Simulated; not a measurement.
# Simulated STM of Ni(100)-c(2x2)-Br, hollow site

Aim: Tersoff-Hamann images and vacuum spectra of Ni(100)-c(2x2)-Br, hollow site.

Method: plane-wave DFT, LDA, built-in PAW, in the first sound run; inputs show where later runs differ.

### 1. Starting point

The cell holds 9 atoms: 8 Ni and 1 Br. Its edges and angles: a = 3.520 Å, b = 3.520 Å, c = 24.039 Å, α = 90.0°, β = 90.0°, γ = 90.0°. Vacuum lies along c.

### 2. Relaxation

The structure is relaxed first, because levels and dipoles at a surface follow the positions of the outer atoms.

File input.yaml:

```yaml
crystal:
  lattice:
    - [3.52, 0.0, 0.0]
    - [0.0, 3.52, 0.0]
    - [0.0, 0.0, 24.0390179078]
  atoms:
    - { symbol: Ni, position: [0.0, 0.5, 0.3535918161], spin: 0.7 }
    - { symbol: Ni, position: [0.5, 0.0, 0.3535918161], spin: 0.7 }
    - { symbol: Ni, position: [0.0, 0.0, 0.4268061216], spin: 0.7 }
    - { symbol: Ni, position: [0.5, 0.5, 0.4268061216], spin: 0.7 }
    - { symbol: Ni, position: [0.0, 0.5, 0.500020427], spin: 0.7 }
    - { symbol: Ni, position: [0.5, 0.0, 0.500020427], spin: 0.7 }
    - { symbol: Ni, position: [0.0, 0.0, 0.5732347325], spin: 0.7 }
    - { symbol: Ni, position: [0.5, 0.5, 0.5732347325], spin: 0.7 }
    - { symbol: Br, position: [0.5, 0.0, 0.6464081839] }
magnetization:
  spin_polarized: true
kpoints:
  mp_grid: { grid: [8, 8, 1] }
hamiltonian:
  xc: lda
scf:
  occupations: { method: fermi_dirac, width: 0.1 }
  convergence: { dr2_threshold: 1.0e-08 }
efield:
  axis: 3
  dipole_correction: true
  ramp_position: 0.97
  ramp_width: 0.06
relax:
  f_tol: 0.015
  max_steps: 90
  constraints: [{ sites: [0, 1, 2, 3] }]
output:
  write_potential: true
  write_density: true
  volumetric_format: npy
```

Run with:

```sh
$ dft run input.yaml --threads 4 --pin off --max-ram 12288MiB --backend cpu --events-out ev --progress --plain --runs-dir out
```

Numbers of over 12 decimals in the logs are rounded to 6 here.

Log:

```text
Engine: dft, aarch64-unknown-linux-gnu
Pseudopotentials: kind: paw
Pseudopotential: Ni, paw, valence charge 18, recommended cutoff 420 eV (normal), Ni.paw
Pseudopotential: Br, paw, valence charge 7, recommended cutoff 420 eV (normal), Br.paw
Functional definition: SPW92
  exchange = slater_x
  correlation = pw_c
Crystal: 9 atoms, lattice volume = 297.853 Å³
Basis set: ecut = 420 eV, 5829 PW (Γ)
Bands: 94, of which v1, the nominal top of the filled ones, is band 76 counted from 1 (75 counted from 0)
Symmetry: 8 space group operations
k-points: 15 of 64
Non-local potential: Ni, projectors of the file, l = 0: 3, l = 1: 2, l = 2: 3, l = 3: 1
Non-local potential: Br, projectors of the file, l = 0: 2, l = 1: 2, l = 2: 2
PAW form: soft (Blöchl's): semilocal exchange-correlation on the pseudo side does not see the compensation charge
PAW frozen core: Ni, regenerated for the run's functional, and the local potential with it (the file was generated under x = pbe(κ = 0.804, μ = 0.219515), c = pbe(β = 0.066725))
PAW frozen core: Br, regenerated for the run's functional, and the local potential with it (the file was generated under x = pbe(κ = 0.804, μ = 0.219515), c = pbe(β = 0.066725))
PAW one-centre angular grid: Ni, 590 points (default); XC on 64 Gauss nodes
PAW one-centre angular grid: Br, 110 points (default); XC on 64 Gauss nodes
Initial density: superposition of atomic densities (neutral atoms: chi_scale 0, normalization atom)
Starting moments: Σ|m| = 5.6 μB on 8 of 9 sites
Initial wavefunctions: pseudopotential atomic-orbital guess
Functional: x = slater, c = lda
SCF iter   1: F=—  HF=-48870.318027 eV  |F-HF|=—  |Δ(HF+E_count)|=         —  Δρ=2.54e-2 (↑1.36e-2 ↓2.54e-2)  dr2=2.20e1  dr2_m=2.60e-1  M=5.711 μB ∫|m|=5.931 μB  β_m=1.00  ethr=3.10e-3  p=0.000 e·Å  D=5.39e-7 V/Å  ΔV_dip=-0.00 eV  dr2_dipole=3.59e0  V_vac-E_F(+/−)=7.15/7.15 eV  ⟨swp⟩=10.4  Hψ=15018  notcnv=0  defer=78
Mixer restart at iter 1: flushing history
efield: sawtooth ramp at fractional position 0.9700 (set: `efield.ramp_position`, or a place that a band, a saddle search or an elastic batch's reference lends), width 0.0600; the density the first Hamiltonian is built on has a dipole p = 0.000 e·Å; the dipole correction subtracts the counter field D = 5.39e-7 V/Å, which shifts the + side's vacuum level by -0.00 eV against the − side's; the planar-averaged density in the ramp window peaks in size at 2.3e-5 e/Å³
preconditioner: auto → LDOS  [metal: Δε(μ)=0.008 eV  Ē_g=7.389 eV  σ=0.100 eV  W_gap=0.02  n_scr=70 (ndim 8)  ℏωp=20.1 eV  f_vac=0.587  D(μ)=16.57/eV (n_scr^D=168)]
spin=Collinear: LDOS preconditioning applied to the charge; magnetization (m = ρ↑ − ρ↓) channel mixes plain (no charge-response kernel on spin).
SCF iter   2: F=—  HF=-48870.737506 eV  |F-HF|=—  |Δ(HF+E_count)|=   4.19e-1  Δρ=1.79e-2 (↑1.79e-2 ↓1.44e-2)  dr2=7.10e0  dr2_m=2.54e-2  M=5.787 μB ∫|m|=6.189 μB  β_m=0.31  ethr=3.10e-3  p=0.010 e·Å  D=6.12e-3 V/Å  ΔV_dip=-0.15 eV  dr2_dipole=1.54e0  V_vac-E_F(+/−)=6.21/6.36 eV  ⟨swp⟩=3.0  Hψ=4878  notcnv=0  defer=171
density mixer auto → msr1: a metal under ldos (density of states about μ 3.47 of a free-electron gas's, 70 screened modes)
SCF iter   3: F=—  HF=-48874.337290 eV  |F-HF|=—  |Δ(HF+E_count)|=    3.60e0  Δρ=6.12e-3 (↑6.12e-3 ↓5.88e-3)  dr2=2.21e0  dr2_m=7.64e-3  M=5.811 μB ∫|m|=6.240 μB  β_m=0.39  ethr=3.10e-3  p=0.021 e·Å  D=1.25e-2 V/Å  ΔV_dip=-0.30 eV  dr2_dipole=6.89e-1  V_vac-E_F(+/−)=5.57/5.87 eV  ⟨swp⟩=2.8  Hψ=4601  notcnv=0  defer=167
SCF iter   4: F=—  HF=-48877.521872 eV  |F-HF|=—  |Δ(HF+E_count)|=    3.18e0  Δρ=6.20e-3 (↑3.46e-3 ↓6.20e-3)  dr2=2.75e-1  dr2_m=1.08e-2  M=5.707 μB ∫|m|=6.228 μB  β_m=0.69  ethr=1.46e-3  p=0.042 e·Å  D=2.56e-2 V/Å  ΔV_dip=-0.62 eV  dr2_dipole=4.34e-2  V_vac-E_F(+/−)=4.80/5.42 eV  ⟨swp⟩=3.2  Hψ=3918  notcnv=0  defer=171
SCF iter   5: F=—  HF=-48878.316047 eV  |F-HF|=—  |Δ(HF+E_count)|=         —  Δρ=4.60e-3 (↑2.51e-3 ↓4.60e-3)  dr2=8.27e-2  dr2_m=2.00e-2  M=5.461 μB ∫|m|=5.983 μB  β_m=0.69  ethr=1.82e-4  p=0.039 e·Å  D=2.35e-2 V/Å  ΔV_dip=-0.56 eV  dr2_dipole=1.26e-2  V_vac-E_F(+/−)=4.72/5.29 eV  ⟨swp⟩=3.3  Hψ=5976  notcnv=0  defer=163
SCF iter   6: F=—  HF=-48878.303443 eV  |F-HF|=—  |Δ(HF+E_count)|=   1.26e-2  Δρ=3.22e-3 (↑1.20e-3 ↓3.22e-3)  dr2=3.47e-2  dr2_m=3.65e-3  M=5.439 μB ∫|m|=5.940 μB  β_m=0.63  ethr=5.48e-5  p=0.041 e·Å  D=2.50e-2 V/Å  ΔV_dip=-0.60 eV  dr2_dipole=8.60e-4  V_vac-E_F(+/−)=4.76/5.36 eV  ⟨swp⟩=2.0  Hψ=4516  notcnv=0  defer=165
SCF iter   7: F=—  HF=-48878.306203 eV  |F-HF|=—  |Δ(HF+E_count)|=   2.76e-3  Δρ=1.19e-3 (↑8.23e-4 ↓1.19e-3)  dr2=6.91e-3  dr2_m=4.87e-4  M=5.443 μB ∫|m|=5.944 μB  β_m=0.59  ethr=2.30e-5  p=0.036 e·Å  D=2.17e-2 V/Å  ΔV_dip=-0.52 eV  dr2_dipole=2.49e-4  V_vac-E_F(+/−)=4.77/5.29 eV  ⟨swp⟩=2.1  Hψ=4405  notcnv=0  defer=164
SCF iter   8: F=—  HF=-48878.306685 eV  |F-HF|=—  |Δ(HF+E_count)|=   4.82e-4  Δρ=4.34e-4 (↑1.88e-4 ↓4.34e-4)  dr2=7.36e-4  dr2_m=1.32e-4  M=5.426 μB ∫|m|=5.924 μB  β_m=0.62  ethr=4.58e-6  p=0.035 e·Å  D=2.13e-2 V/Å  ΔV_dip=-0.51 eV  dr2_dipole=1.11e-4  V_vac-E_F(+/−)=4.77/5.29 eV  ⟨swp⟩=2.6  Hψ=5156  notcnv=0  defer=164
SCF iter   9: F=—  HF=-48878.307094 eV  |F-HF|=—  |Δ(HF+E_count)|=   4.09e-4  Δρ=1.60e-4 (↑6.92e-5 ↓1.60e-4)  dr2=7.45e-5  dr2_m=2.18e-5  M=5.420 μB ∫|m|=5.918 μB  β_m=0.63  ethr=4.87e-7  p=0.034 e·Å  D=2.05e-2 V/Å  ΔV_dip=-0.49 eV  dr2_dipole=1.36e-5  V_vac-E_F(+/−)=4.78/5.28 eV  ⟨swp⟩=2.5  Hψ=4777  notcnv=0  defer=164
SCF iter  10: F=—  HF=-48878.307121 eV  |F-HF|=—  |Δ(HF+E_count)|=   2.72e-5  Δρ=6.41e-5 (↑6.41e-5 ↓3.38e-5)  dr2=1.03e-5  dr2_m=4.14e-6  M=5.418 μB ∫|m|=5.916 μB  β_m=0.64  ethr=4.93e-8  p=0.033 e·Å  D=2.01e-2 V/Å  ΔV_dip=-0.48 eV  dr2_dipole=1.15e-7  V_vac-E_F(+/−)=4.79/5.27 eV  ⟨swp⟩=2.2  Hψ=4327  notcnv=0  defer=164
SCF iter  11: F=—  HF=-48878.307130 eV  |F-HF|=—  |Δ(HF+E_count)|=   8.67e-6  Δρ=4.15e-5 (↑1.89e-5 ↓4.15e-5)  dr2=6.00e-6  dr2_m=6.01e-7  M=5.416 μB ∫|m|=5.915 μB  β_m=0.55  ethr=6.85e-9  p=0.033 e·Å  D=2.00e-2 V/Å  ΔV_dip=-0.48 eV  dr2_dipole=1.58e-8  V_vac-E_F(+/−)=4.79/5.27 eV  ⟨swp⟩=2.9  Hψ=5593  notcnv=0  defer=164
SCF iter  12: F=—  HF=-48878.307128 eV  |F-HF|=—  |Δ(HF+E_count)|=   1.78e-6  Δρ=1.53e-5 (↑1.37e-5 ↓1.53e-5)  dr2=9.83e-7  dr2_m=2.88e-7  M=5.416 μB ∫|m|=5.915 μB  β_m=0.60  ethr=3.98e-9  p=0.033 e·Å  D=1.99e-2 V/Å  ΔV_dip=-0.48 eV  dr2_dipole=6.43e-8  V_vac-E_F(+/−)=4.79/5.27 eV  ⟨swp⟩=2.5  Hψ=5158  notcnv=0  defer=164
[...]
SCF iter   4: F=—  HF=-48878.499669 eV  |F-HF|=—  |Δ(HF+E_count)|=   3.21e-5  Δρ=8.96e-5 (↑8.96e-5 ↓6.32e-5)  dr2=3.06e-5  dr2_m=1.34e-5  M=5.210 μB ∫|m|=5.671 μB  β_m=0.50  ethr=8.57e-8  p=0.050 e·Å  D=3.04e-2 V/Å  ΔV_dip=-0.73 eV  dr2_dipole=5.60e-6  V_vac-E_F(+/−)=4.55/5.28 eV  ⟨swp⟩=2.0  Hψ=3645  notcnv=0  defer=189
SCF iter   5: F=—  HF=-48878.499691 eV  |F-HF|=—  |Δ(HF+E_count)|=   2.24e-5  Δρ=4.12e-5 (↑4.12e-5 ↓3.71e-5)  dr2=3.06e-6  dr2_m=3.98e-6  M=5.211 μB ∫|m|=5.673 μB  β_m=0.74  ethr=2.02e-8  p=0.050 e·Å  D=3.04e-2 V/Å  ΔV_dip=-0.73 eV  dr2_dipole=5.73e-7  V_vac-E_F(+/−)=4.55/5.28 eV  ⟨swp⟩=2.1  Hψ=4157  notcnv=0  defer=189
SCF iter   6: F=—  HF=-48878.499697 eV  |F-HF|=—  |Δ(HF+E_count)|=   5.87e-6  Δρ=2.37e-5 (↑2.37e-5 ↓2.12e-5)  dr2=2.88e-6  dr2_m=6.88e-7  M=5.212 μB ∫|m|=5.674 μB  β_m=0.75  ethr=2.03e-9  p=0.050 e·Å  D=3.04e-2 V/Å  ΔV_dip=-0.73 eV  dr2_dipole=7.94e-9  V_vac-E_F(+/−)=4.55/5.28 eV  ⟨swp⟩=2.6  Hψ=5131  notcnv=0  defer=189
SCF iter   7: F=—  HF=-48878.499698 eV  |F-HF|=—  |Δ(HF+E_count)|=   1.44e-6  Δρ=2.27e-5 (↑2.03e-5 ↓2.27e-5)  dr2=3.57e-6  dr2_m=7.46e-8  M=5.213 μB ∫|m|=5.675 μB  β_m=0.58  ethr=1.91e-9  p=0.050 e·Å  D=3.04e-2 V/Å  ΔV_dip=-0.73 eV  dr2_dipole=5.68e-8  V_vac-E_F(+/−)=4.55/5.28 eV  ⟨swp⟩=2.6  Hψ=5205  notcnv=0  defer=189
SCF iter   8: F=—  HF=-48878.499697 eV  |F-HF|=—  |Δ(HF+E_count)|=   1.04e-6  Δρ=5.31e-6 (↑5.31e-6 ↓3.61e-6)  dr2=1.05e-7  dr2_m=4.13e-8  M=5.213 μB ∫|m|=5.675 μB  β_m=0.65  ethr=1.91e-9  p=0.050 e·Å  D=3.04e-2 V/Å  ΔV_dip=-0.73 eV  dr2_dipole=2.96e-10  V_vac-E_F(+/−)=4.55/5.28 eV  ⟨swp⟩=3.1  Hψ=5806  notcnv=0  defer=189
SCF iter   9: F=—  HF=-48878.499697 eV  |F-HF|=—  |Δ(HF+E_count)|=   5.40e-8  Δρ=3.65e-6 (↑2.59e-6 ↓3.65e-6)  dr2=5.41e-8  dr2_m=7.53e-9  M=5.213 μB ∫|m|=5.675 μB  β_m=0.57  ethr=6.97e-11  p=0.050 e·Å  D=3.04e-2 V/Å  ΔV_dip=-0.73 eV  dr2_dipole=9.71e-12  V_vac-E_F(+/−)=4.55/5.28 eV  ⟨swp⟩=2.5  Hψ=4770  notcnv=0  defer=189
SCF iter  10: F=—  HF=-48878.499697 eV  |F-HF|=—  |Δ(HF+E_count)|=  1.46e-11  Δρ=1.51e-6 (↑1.51e-6 ↓1.42e-6)  dr2=1.10e-8  dr2_m=2.00e-9  M=5.213 μB ∫|m|=5.675 μB  β_m=0.55  ethr=3.58e-11  p=0.050 e·Å  D=3.04e-2 V/Å  ΔV_dip=-0.73 eV  dr2_dipole=9.11e-10  V_vac-E_F(+/−)=4.55/5.28 eV  ⟨swp⟩=2.2  Hψ=4853  notcnv=0  defer=189
SCF iter  11: F=—  HF=-48878.499697 eV  |F-HF|=—  |Δ(HF+E_count)|=   1.56e-9  Δρ=6.38e-7 (↑6.11e-7 ↓6.38e-7)  dr2=1.44e-9  dr2_m=5.42e-10  M=5.213 μB ∫|m|=5.675 μB  β_m=0.58  ethr=7.31e-12  p=0.050 e·Å  D=3.04e-2 V/Å  ΔV_dip=-0.73 eV  dr2_dipole=4.61e-11  V_vac-E_F(+/−)=4.55/5.28 eV  ⟨swp⟩=3.6  Hψ=6124  notcnv=0  defer=189
SCF iter  12: F=—  HF=-48878.499697 eV  |F-HF|=—  |Δ(HF+E_count)|=   1.32e-9  Δρ=1.85e-6 (↑2.34e-7 ↓1.85e-6)  dr2=3.13e-8  dr2_m=1.98e-9  M=5.213 μB ∫|m|=5.675 μB  β_m=0.64  ethr=1.00e-12  p=0.050 e·Å  D=3.04e-2 V/Å  ΔV_dip=-0.73 eV  dr2_dipole=6.87e-9  V_vac-E_F(+/−)=4.55/5.28 eV  ⟨swp⟩=2.0  Hψ=3872  notcnv=0  defer=189
SCF iter  13: F=-48878.499697 eV  HF=-48878.499697 eV  |F-HF|=8.75e-9  |Δ(HF+E_count)|=  3.64e-11  Δρ=8.90e-7 (↑1.33e-7 ↓8.90e-7)  dr2=7.67e-9  dr2_m=5.99e-10  M=5.213 μB ∫|m|=5.675 μB  ethr=1.00e-12  p=0.050 e·Å  D=3.04e-2 V/Å  ΔV_dip=-0.73 eV  dr2_dipole=1.92e-9  V_vac-E_F(+/−)=4.55/5.28 eV  ⟨swp⟩=6.3  Hψ=15413  notcnv=0
SCF 4 converged in 13 iterations: F = -48878.499697 eV  dr2 = 7.67e-9
relax step   4: F+E_penalty+E_count = -48878.49969720 eV  Δ(F+E_penalty+E_count) = -3.620e-4 eV  max|allowed force component| = 3.576e-3 eV/Å  Δτ_max = 0.0127 Å  (13 SCF iters, accepted)
NSCF: frozen V_eff on 15 k-points
the band table was solved once a step of the walk had ended and its energy, with any forces and stress, was formed, with the checks that follow a solve (15193 applications of the Hamiltonian). They found nothing against the state; the energy, forces and stress were not computed again (output.eigenvalues in the input reference)
WARN: The output density's exchange-correlation potential varies sharply where the density is thin. Do not read a vacuum level from v_tot or v_xc, or from such a field of the output density. On a cell that repeats whose density bears no net charge and no dipole along the vacuum's axis use v_es (v_loc + v_h of the components); under efield.dipole_correction with no amplitude use v_es + v_field, which holds any externa [...]
SCF converged after 13 iterations
Magnetization: 5.2130 μB (78.1065 up, 72.8935 down)
Absolute magnetization: 5.6793 μB (∫|ρ↑−ρ↓|, with the PAW one-centre terms)
Spin contamination: 0.0413 ħ² per cell (⟨S²⟩ above its minimum at these occupations)
Per-site moments (μB) at R_I (Å): [(0.716384, 1.026719), (0.726489, 1.026719), (0.638328, 0.992229), (0.638328, 0.992229), (0.736152, 0.992229), (0.597131, 0.995508), (0.614751, 0.994707), (0.614751, 0.994707), (0.087775, 0.994707)]
Free energy (F): -48878.499697 eV
Harris-Foulkes:  -48878.499697 eV  (|F-HF|=8.75e-9)
Internal energy: -48878.010850 eV  (E = F + TS)
E sigma→0 (E₀):  -48878.255274 eV
Entropy (-TS):   -0.488847 eV (-54.316 meV/atom)
Fermi energy:    2.685111 eV
Dipole field:    D = 0.030369 V/Å  (p = 0.049989 e·Å, saw-weighted, corrected)
Work function:   Φ+ = 4.5503 eV   Φ− = 5.2803 eV
Levels:          The Fermi level and band energies are counted from a zero that moves with the ramp; work functions are not
--- Per-component energies (eV) ---
  E_band       = -4497.008877
  E_kinetic    = 2401.042415
  E_local      = -358726.633230  (includes V_loc(G=0)·N_el)
  E_nonlocal   = 5194.822263
  E_hartree    = 175920.271794
  E_xc         = -934.729245
  E_vxc        = -976.757389  (∫ρ·V_xc dr)
  E_paw        = -14675.281054  (= ΣΔE_a)
  E_vpaw       = -4233.552063  (= ΣTr[D̂ρ^β])
  E_aug_tail   = 0.003796  (compensation charges beyond the density's cutoff)
  E_efield     = 0.000759  (sawtooth field / dipole correction)
  E_vefield    = 3.519948  (∫n·V_field dr)
  E_ewald      = 141938.812177
  E_core_change = 3.679475  (= ΣΔE_core)
  E_smearing   = -0.488847  (= −TS)
  E_closure    = -0.000000  (closes the sum)
  Σ components = -48878.499697   (vs F -48878.499697, Δ=0.00e0)
--- Forces (eV/Å), atoms counted from 1 ---
  atom   1  Ni    -0.00000000     0.00000000     0.93563967
  atom   2  Ni    -0.00000000     0.00000000     0.88877925
  atom   3  Ni    -0.00000000     0.00000000    -0.91177599
  atom   4  Ni    -0.00000000     0.00000000    -0.91177599
  atom   5  Ni     0.00000000     0.00000000     0.00198340
  atom   6  Ni     0.00000000     0.00000000    -0.00357562
  atom   7  Ni    -0.00000000     0.00000000     0.00030817
  atom   8  Ni    -0.00000000     0.00000000     0.00030817
  atom   9  Br    -0.00000000     0.00000000     0.00019621
  max |Σ_I F_I| component: 8.73e-5 eV/Å
--- Band table (eV; the first three rows and the last of 30) ---
  k-point 0 ↑: bands = [... 72 lower, 2.1564, 2.1648, 2.2713, 2.2943, 2.2943, 2.3210, 2.5740, 3.9229, ... 14 higher]
  k-point 1 ↑: bands = [... 72 lower, 2.1045, 2.1313, 2.1546, 2.2205, 2.3260, 2.4330, 2.4615, 4.3865, ... 14 higher]
  k-point 2 ↑: bands = [... 72 lower, 1.9658, 1.9714, 2.0765, 2.1067, 2.1938, 2.4190, 3.1410, 3.4979, ... 14 higher]
  k-point 14 ↓: bands = [... 72 lower, 2.7993, 2.8001, 2.8624, 2.8624, 3.3095, 3.5497, 3.5497, 3.9895, ... 14 higher]
--- Relaxed structure (4 steps of the walk, 4 accepted, 0 SCFs on fresh bases) ---
  F+E_penalty+E_count = -48878.49969720 eV   max|allowed force component| = 3.576e-3 eV/Å
  atoms:
    - { symbol: Ni, position: [0.0, 0.5, 0.3535918161] }
    - { symbol: Ni, position: [0.5, 0.0, 0.3535918161] }
    - { symbol: Ni, position: [0.0, 0.0, 0.4268061216] }
    - { symbol: Ni, position: [0.5, 0.5, 0.4268061216] }
    - { symbol: Ni, position: [0, 0.5, 0.495013] }
    - { symbol: Ni, position: [0.5, 0.0, 0.495775] }
    - { symbol: Ni, position: [0, 0.0, 0.564465] }
    - { symbol: Ni, position: [0.5, 0.5, 0.564465] }
    - { symbol: Br, position: [0.5, 0.0, 0.633038] }
```

It took 3.2 min on 4 threads of Arm Neoverse V1, shared host; peak memory 1.2 GiB.

Step by step:

| step | energy less that of the first step (eV) | largest force component (eV/Å) |
| --- | --- | --- |
| 1 | 0.0000 | 0.7980 |
| 2 | -0.1346 | 0.4140 |
| 3 | -0.1922 | 0.0400 |
| 4 | -0.1926 | 0.0036 |

The run keeps the 8 symmetry operations that it works with, so distortions that break them were not tested.

The atoms that moved most (Å):

| atom | dx | dy | dz | length |
| --- | --- | --- | --- | --- |
| Br9 | 0.000 | 0.000 | -0.321 | 0.321 |
| Ni7 | 0.000 | 0.000 | -0.211 | 0.211 |
| Ni8 | 0.000 | 0.000 | -0.211 | 0.211 |
| Ni5 | 0.000 | 0.000 | -0.120 | 0.120 |
| Ni6 | 0.000 | 0.000 | -0.102 | 0.102 |

Final coordinates:

```cif
data_structure
_symmetry_space_group_name_H-M 'P 1'
_symmetry_Int_Tables_number 1
_cell_length_a 3.5200
_cell_length_b 3.5200
_cell_length_c 24.0390
_cell_angle_alpha 90.000
_cell_angle_beta 90.000
_cell_angle_gamma 90.000
_cell_volume 297.85
loop_
_atom_site_label
_atom_site_type_symbol
_atom_site_fract_x
_atom_site_fract_y
_atom_site_fract_z
_atom_site_occupancy
Ni1 Ni 0.00000 0.50000 0.35359 1
Ni2 Ni 0.50000 0.00000 0.35359 1
Ni3 Ni 0.00000 0.00000 0.42681 1
Ni4 Ni 0.50000 0.50000 0.42681 1
Ni5 Ni 0.00000 0.50000 0.49501 1
Ni6 Ni 0.50000 0.00000 0.49577 1
Ni7 Ni 0.00000 0.00000 0.56447 1
Ni8 Ni 0.50000 0.50000 0.56447 1
Br9 Br 0.50000 0.00000 0.63304 1
```

This step gave:

```
energy at zero smearing        : -48878.2553 eV
total moment                   : 5.213 μB
work function, upper face      : 4.550 eV
work function, lower face      : 5.280 eV
dipole along the normal        : 0.04999 e·Å
step between the vacuum levels : -0.7301 eV
```

Site moment by atom:

| atom | site moment (μB) |
| --- | --- |
| Ni1 | 0.716 |
| Ni2 | 0.726 |
| Ni3 | 0.638 |
| Ni4 | 0.638 |
| Ni5 | 0.736 |
| Ni6 | 0.597 |
| Ni7 | 0.615 |
| Ni8 | 0.615 |
| Br9 | 0.088 |

The relaxation took 4 steps and lowered the energy by 0.19 eV; the largest force on the free atoms ends at 0.0036 eV/Å.

The work function of the upper face is 4.55 eV.

(Continued in part 2 of 4.)

[Logs are printed without paths, hosts, clocks, repeated set-up lines and the standing remarks that a program may print on its own settings, such as how far it seeks lower states.]

[Hosts, paths, dates, database ids (printed as entryN), source tags and the programs' standing remarks are cut or masked in the printed files.]
